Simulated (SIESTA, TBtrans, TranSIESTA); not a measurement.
# Transport through 3 layers of Pt in Ni(111), on the host's in-plane sites, part 2 of 4

How much does the conductance of 3 layers of Pt in Ni(111), on the host's in-plane sites change when one lead's moments are turned? The current runs along the third cell vector; the first and last atoms are layers of the leads.

SIESTA 5.4.2, TranSIESTA 5.4.2 and TBtrans 5.4.2; PBE, numerical atomic orbitals (SZP), PseudoDojo norm-conserving files converted to PSML; Green functions with half-infinite leads (the session's first sound run).

So far. Step 2 (Bulk run of the lead): SIESTA lists orbital radii in bohr. The longest on the lead's atoms, 6.17 bohr, is 3.26 Å, so two such orbitals overlap up to 6.53 Å; the nearest atoms of layers two apart are 14.30 Å apart. The projectors of the pseudopotentials let the Hamiltonian reach a little farther than the overlap.

**3. The junction at zero bias, case parallel**

This step: PBE, numerical atomic orbitals (SZP), PseudoDojo norm-conserving files converted to PSML; open system by non-equilibrium Green functions (TranSIESTA 5.4.2).

Now the junction itself. A periodic cycle gives a start, then the density is found from Green functions with open boundaries, summed on a complex contour that starts below the deepest valence shell.

The input, DEV.fdf:

```
SystemLabel DEV
NumberOfAtoms 21
NumberOfSpecies 2
%block ChemicalSpeciesLabel
  1 28 Ni
  2 78 Pt
%endblock ChemicalSpeciesLabel
LatticeConstant 1.0 Ang
%block LatticeVectors
  2.489016 0.000000 0.000000
  1.244508 2.155551 0.000000
  0.000000 0.000000 45.327665
%endblock LatticeVectors
AtomicCoordinatesFormat Ang
%block AtomicCoordinatesAndAtomicSpecies
  0.000000 0.000000 1.016136 1
  1.244508 0.718517 3.048409 1
  2.489016 1.437034 5.080682 1
  0.000000 0.000000 7.112955 1
  1.244508 0.718517 9.145228 1
  2.489016 1.437034 11.177501 1
  0.000000 0.000000 13.209774 1
  1.244508 0.718517 15.242047 1
  2.489016 1.437034 17.274320 1
  0.000000 0.000000 19.748249 2
  1.244508 0.718517 22.663833 2
  2.489016 1.437034 25.579417 2
  0.000000 0.000000 28.053345 1
  1.244508 0.718517 30.085618 1
  2.489016 1.437034 32.117891 1
  0.000000 0.000000 34.150164 1
  1.244508 0.718517 36.182437 1
  2.489016 1.437034 38.214710 1
  0.000000 0.000000 40.246983 1
  1.244508 0.718517 42.279256 1
  2.489016 1.437034 44.311529 1
%endblock AtomicCoordinatesAndAtomicSpecies
%block DM.InitSpin
  1 0.70
  2 0.70
  3 0.70
  4 0.70
  5 0.70
  6 0.70
  7 0.70
  8 0.70
  9 0.70
  13 0.70
  14 0.70
  15 0.70
  16 0.70
  17 0.70
  18 0.70
  19 0.70
  20 0.70
  21 0.70
%endblock DM.InitSpin
XC.Functional GGA
XC.Authors PBE
PAO.BasisSize SZP
PAO.EnergyShift 0.01 Ry
PAO.SplitNorm 0.15
Mesh.Cutoff 300 Ry
ElectronicTemperature 300 K
Spin polarized
MaxSCFIterations 200
SCF.MustConverge true
SCF.DM.Tolerance 0.002
SCF.H.Tolerance 0.03 eV
TS.SCF.DM.Tolerance 0.0001
TS.SCF.H.Tolerance 2.205e-04 Ry
SCF.Mixer.Method Pulay
SCF.Mixer.Weight 0.05
SCF.Mixer.History 10
WriteMullikenPop 1
%block kgrid.MonkhorstPack
  10 0 0 0.0
  0 10 0 0.0
  0 0 2 0.0
%endblock kgrid.MonkhorstPack
%block TS.Elecs
  Left
  Right
%endblock TS.Elecs
%block TS.Elec.Left
  HS ELEC.TSHS
  DM-init bulk
  chemical-potential Left
  semi-inf-direction -A3
  electrode-position 1
  bulk true
  Eta 0.0001 eV
  Out-of-core true
  tbt.Out-of-core false
%endblock TS.Elec.Left
%block TS.Elec.Right
  HS ELEC.TSHS
  DM-init bulk
  chemical-potential Right
  semi-inf-direction +A3
  electrode-position end -1
  bulk true
  Eta 0.0001 eV
  Out-of-core true
  tbt.Out-of-core false
%endblock TS.Elec.Right
%block TS.ChemPots
  Left
  Right
%endblock TS.ChemPots
%block TS.ChemPot.Left
  mu V/2
  contour.eq
    begin
      C-Left
      T-Left
    end
%endblock TS.ChemPot.Left
%block TS.Contour.C-Left
  part circle
  from -130.0 eV + V/2 to -10 kT + V/2
  points 40
  method g-legendre
%endblock TS.Contour.C-Left
%block TS.Contour.T-Left
  part tail
  from prev to inf
  points 10
  method g-fermi
%endblock TS.Contour.T-Left
%block TS.ChemPot.Right
  mu -V/2
  contour.eq
    begin
      C-Right
      T-Right
    end
%endblock TS.ChemPot.Right
%block TS.Contour.C-Right
  part circle
  from -130.0 eV - V/2 to -10 kT - V/2
  points 40
  method g-legendre
%endblock TS.Contour.C-Right
%block TS.Contour.T-Right
  part tail
  from prev to inf
  points 10
  method g-fermi
%endblock TS.Contour.T-Right
TS.Elecs.Neglect.Principal true
TS.Contours.Eq.Pole 2.5 eV
%block TS.Contours.nEq
  neq
%endblock TS.Contours.nEq
%block TS.Contour.nEq.neq
  part line
  from -|V|/2 - 5 kT to |V|/2 + 5 kT
  delta 0.02 eV
  method mid-rule
%endblock TS.Contour.nEq.neq
Diag.ParallelOverK true
SaveElectrostaticPotential true
DM.UseSaveDM true
SolutionMethod transiesta
TS.Voltage 0 eV
TS.SCF.dQ.Converge false
TS.Contours.nEq.Eta 0.005 eV
```

Launch:

```
> OMP_NUM_THREADS=1 mpirun -n 4 siesta DEV.fdf > parallel.scf0.out
```

Output:

```text
[set-up: chosen lines alone; mixer, timer, moment and ruler lines and repeats of a warning are left out throughout]
                           *  WELCOME TO SIESTA  *
reinit: Reading from file DEV.fdf
reinit: System Label: DEV
Semicore shell(s) with  8 electrons included in the valence for Ni
Semicore shell(s) with  8 electrons included in the valence for Pt
# WARNING: This information might be incomplete!
siesta: System type = bulk
initatomlists: Number of atoms, orbitals, and projectors:     21   273   420
redata: Spin configuration                          = collinear
redata: Mesh Cutoff                                 =   300.0000 Ry
redata: Max. number of SCF Iter                     =      200
Total number of electrons:   378.000000
siesta: k-grid: Number of k-points = 116
Electrode: Left has very few k-points in the semi-infinite direction, at least 20 is recommended.
ts: Voltage                                         =    0.0000 Volts
ts: Electronic temperature                          =  300.000000 K
ts: Solution method                                 =    BTD
ts:           >> Electrodes <<
ts: >> Left
ts:   Semi-infinite direction for electrode         = negative wrt. E3
ts:   Chemical shift                                =    0.000000 eV
ts:   Electronic temperature                        =  300.000000 K
ts:   Bulk H, S in electrode region                 =    T
ts: >> Right
ts:   Semi-infinite direction for electrode         = positive wrt. E3
ts:   Chemical shift                                =    0.000000 eV
ts:   Electronic temperature                        =  300.000000 K
ts:   Bulk H, S in electrode region                 =    T
ts:            >> Residual contour <<
ts:    Number of poles                              =   16
ts:          >> Equilibrium contour <<
 Left principal cell is perfect!
 Right principal cell is perfect!
Attempting to read DM, EDM from TSDE file... Failed...
Attempting to read DM from file... Failed...
transiesta: Initialization run using siesta
InitMesh: MESH = 24 x 24 x 480 = 276480
InitMesh: Mesh cutoff (required, used) =   300.000   309.926 Ry
[...]
iscf     Eharris(eV)        E_KS(eV)     FreeEng(eV)     dDmax    Ef(eV) dHmax(eV)
   scf:    1   -88564.259723   -91389.128317   -91389.218766  0.908039 -0.771783902.290354
   scf:    2   777968.275333   186998.495825   186998.475641  8.583799 -7.761599**********
   scf:    3   -79876.361191   -75274.470280   -75274.518856  8.094250  2.024835**********
   scf:    4   -83786.455665   -89803.504206   -89803.570789  2.091869 -1.188386885.784338
   scf:    5   -74274.176254   -88128.369007   -88128.449378  0.567516 -1.461105**********
   scf:    6   -93863.148508   -91673.824132   -91673.889523  0.139984 -1.475825773.755133
   scf:    7   -92923.093659   -92753.548308   -92753.616846  0.181211 -1.393458 79.653953
   scf:    8   -92701.111977   -92733.462278   -92733.526538  0.035481 -1.419692134.041806
   scf:    9   -92586.258673   -92672.914730   -92672.975662  0.062304 -1.476862235.950810
   scf:   10   -54438.048361   -80782.858877   -80782.901431  0.654033 -1.649683**********
   scf:   11   -84726.014615   -82803.008332   -82803.052651  0.062325 -1.836452**********
   scf:   12   -91557.356996   -92758.602950   -92758.672661  0.598899 -1.792658123.529012
[... 72 further cycles ...]
ts-scf:   13  -110079.641437  -110079.615690  -110079.615690  0.000142 -3.493050  0.048654
ts-q:         D        E1        C1        E2        C2         dQ    Qup-Qdn
ts-q:   161.812   107.812     0.188   107.812     0.188 -0.452E-03  0.135E+02
ts-scf:   14  -110079.619230  -110079.617762  -110079.617762  0.000078 -3.493050  0.042895
ts-q:   161.812   107.812     0.188   107.812     0.188 -0.474E-03  0.135E+02
ts-scf:   15  -110079.619066  -110079.618423  -110079.618423  0.000022 -3.493050  0.049929
ts-q:   161.813   107.812     0.188   107.812     0.188 -0.244E-03  0.135E+02
ts-scf:   16  -110079.619735  -110079.618991  -110079.618991  0.000051 -3.493050  0.035190
ts-q:   161.813   107.812     0.188   107.812     0.188  0.115E-04  0.135E+02
ts-scf:   17  -110079.622589  -110079.620695  -110079.620695  0.000044 -3.493050  0.008814
ts-q:   161.813   107.812     0.188   107.812     0.188 -0.387E-04  0.135E+02
ts-scf:   18  -110079.619920  -110079.620327  -110079.620327  0.000009 -3.493050  0.010431
ts-q:   161.813   107.812     0.188   107.812     0.188  0.227E-04  0.135E+02
ts-scf:   19  -110079.620115  -110079.620197  -110079.620197  0.000019 -3.493050  0.005350
ts-q:   161.813   107.812     0.188   107.812     0.188 -0.175E-04  0.135E+02
ts-scf:   20  -110079.620357  -110079.620293  -110079.620293  0.000009 -3.493050  0.007467
ts-q:   161.813   107.812     0.188   107.812     0.188 -0.120E-04  0.135E+02
ts-scf:   21  -110079.618549  -110079.619419  -110079.619419  0.000013 -3.493050  0.007646
ts-q:   161.813   107.812     0.188   107.812     0.188 -0.116E-04  0.135E+02
ts-scf:   22  -110079.618462  -110079.618940  -110079.618940  0.000020 -3.493050  0.006265
ts-q:   161.813   107.812     0.188   107.812     0.188  0.104E-04  0.135E+02
ts-scf:   23  -110079.617397  -110079.618161  -110079.618161  0.000012 -3.493050  0.004459
ts-q:   161.813   107.812     0.188   107.812     0.188  0.380E-04  0.135E+02
ts-scf:   24  -110079.617586  -110079.617863  -110079.617863  0.000010 -3.493050  0.002379
SCF Convergence by DM+H criterion
max |DM_out - DM_in|         :     0.0000103317
max |H_out - H_in|      (eV) :     0.0023792865
     Q(TS) - Q(dev)          :     0.0000379747
SCF cycle converged after 24 iterations
[...]
siesta: E_KS(eV) =           -92805.1417
[...]
Max    0.741572    constrained
[...]
Max    0.741572    constrained
[...]
transiesta: Charge distribution, target =    378.00000
Total charge                  [Q]  :    195.76135    182.23869    378.00004
Device                        [D]  :     83.32879     78.48405
Left                          [E1] :    56.06777     51.74435
Left                 / device [C1] :     0.09912      0.08843
Right                         [E2] :    56.06777     51.74435
Right                / device [C2] :     0.09912      0.08842
Other                         [O]  :      0.09879      0.08909
Excess charge                [dQ]  :  3.79747E-05
[...]
siesta: Final energy (eV):
siesta:  Band Struct. =  -13967.328245
siesta:       Kinetic =   42159.433633
siesta:       Hartree =   47161.128796
siesta:         Edftu =       0.000000
siesta:       Eso     =       0.000000
siesta:    Ext. field =       0.000000
siesta:         Exch. =  -11819.531564
siesta:         Corr. =    -660.570429
siesta:     Bulk bias =       0.000000
siesta:   Exch.-corr. =  -12480.101993
siesta:  Ion-electron = -138127.612127
siesta:       Ion-ion =  -31517.990007
siesta:       Ekinion =       0.000000
siesta: D3 dispersion =       0.000000
siesta:         Total =  -92805.141698
ts:         E-dN  =       0.000000
ts:     Band Stru =   -5875.152890
ts:       Kinetic =   16096.601953
ts:      Ion-elec = -129339.256613
ts:         Total = -110079.617863
siesta:         Fermi =      -3.493050
siesta: Atomic forces (eV/Ang):
siesta:      1   -0.000000    0.000000    0.002115
siesta:      2    0.000000    0.000000   -0.003473
siesta:      3   -0.000000   -0.000000    0.002107
siesta:      4   -0.000000    0.000000   -0.000544
siesta:      5   -0.000001   -0.000001   -0.018807
siesta:      6   -0.000008   -0.000005    0.083555
siesta:      7    0.000008    0.000005   -0.000617
siesta:      8   -0.000002   -0.000001    0.119438
siesta:      9   -0.000087   -0.000050    0.741548
siesta:     10   -0.000005   -0.000003   -0.272371
siesta:     11    0.000000   -0.000000    0.000012
siesta:     12    0.000006    0.000003    0.272370
siesta:     13    0.000087    0.000050   -0.741572
siesta:     14    0.000002    0.000001   -0.119441
siesta:     15   -0.000008   -0.000005    0.000646
siesta:     16    0.000008    0.000005   -0.083627
siesta:     17    0.000001    0.000001    0.018828
siesta:     18    0.000000    0.000000    0.000555
siesta:     19    0.000000    0.000000   -0.002096
siesta:     20   -0.000000   -0.000000    0.003483
siesta:     21    0.000000    0.000000   -0.002108
siesta: ----------------------------------------
siesta:    Tot    0.000000   -0.000000    0.000002
[...]
WARNING: BASIS_ENTHALPY and BASIS_HARRIS_ENTHALPY files are deprecated. They will be removed in future releases.
[...]
Mulliken Atomic Populations:
Atom #   charge [q] valence [e]      Sz [e]  Species
     1     0.000026   17.999974    0.722197  Ni
     2    -0.000047   18.000047    0.722166  Ni
     3     0.000021   17.999979    0.722193  Ni
     4     0.000021   17.999979    0.722193  Ni
     5    -0.000055   18.000055    0.722165  Ni
     6     0.000202   17.999798    0.722695  Ni
     7    -0.008512   18.008512    0.723595  Ni
     8    -0.054962   18.054962    0.753307  Ni
     9     0.133198   17.866802    0.840388  Ni
    10    -0.068372   18.068372    0.097821  Pt
    11    -0.003086   18.003086    0.025224  Pt
    12    -0.068372   18.068372    0.097820  Pt
    13     0.133199   17.866801    0.840388  Ni
    14    -0.054962   18.054962    0.753301  Ni
    15    -0.008511   18.008511    0.723594  Ni
    16     0.000205   17.999795    0.722697  Ni
    17    -0.000054   18.000054    0.722165  Ni
    18     0.000021   17.999979    0.722193  Ni
    19     0.000021   17.999979    0.722193  Ni
    20    -0.000048   18.000048    0.722165  Ni
    21     0.000026   17.999974    0.722197  Ni
-------------------------------------------
 Total    -0.000038               13.522656
[...]
Job completed
Job completed
```

Wall time 11 min (4 MPI ranks of Arm Neoverse V1, shared host); peak memory 0.91 GiB.

This step gave:

```
orbitals                         : 273
excess charge of the open region : 3.80e-5 e
```

Mulliken moment by atom:

| atom | Mulliken moment (μB) |
| --- | --- |
| Ni1 | 0.722 |
| Ni2 | 0.722 |
| Ni3 | 0.722 |
| Ni4 | 0.722 |
| Ni5 | 0.722 |
| Ni6 | 0.722 |
| Ni7 | 0.724 |
| Ni8 | 0.753 |
| Ni9 | 0.841 |
| Pt10 | 0.098 |
| Pt11 | 0.025 |
| Pt12 | 0.098 |
| Ni13 | 0.841 |
| Ni14 | 0.753 |
| Ni15 | 0.724 |
| Ni16 | 0.722 |
| Ni17 | 0.722 |
| Ni18 | 0.722 |
| Ni19 | 0.722 |
| Ni20 | 0.722 |
| Ni21 | 0.722 |

The open region is not held to a fixed charge; it ends 3.8e-5 electron over neutrality, which is small.

(Part 2 of 4 ends here.)

[Logs are printed without paths, hosts, clocks, repeated set-up lines and the standing remarks that a program may print on its own settings, such as how far it seeks lower states.]

[Hosts, paths, dates, database ids (printed as entryN), source tags and the programs' standing remarks are cut or masked in the printed files.]

[The hand estimate by Mott's formula is printed only where it lies within 25 % of the full integral.]
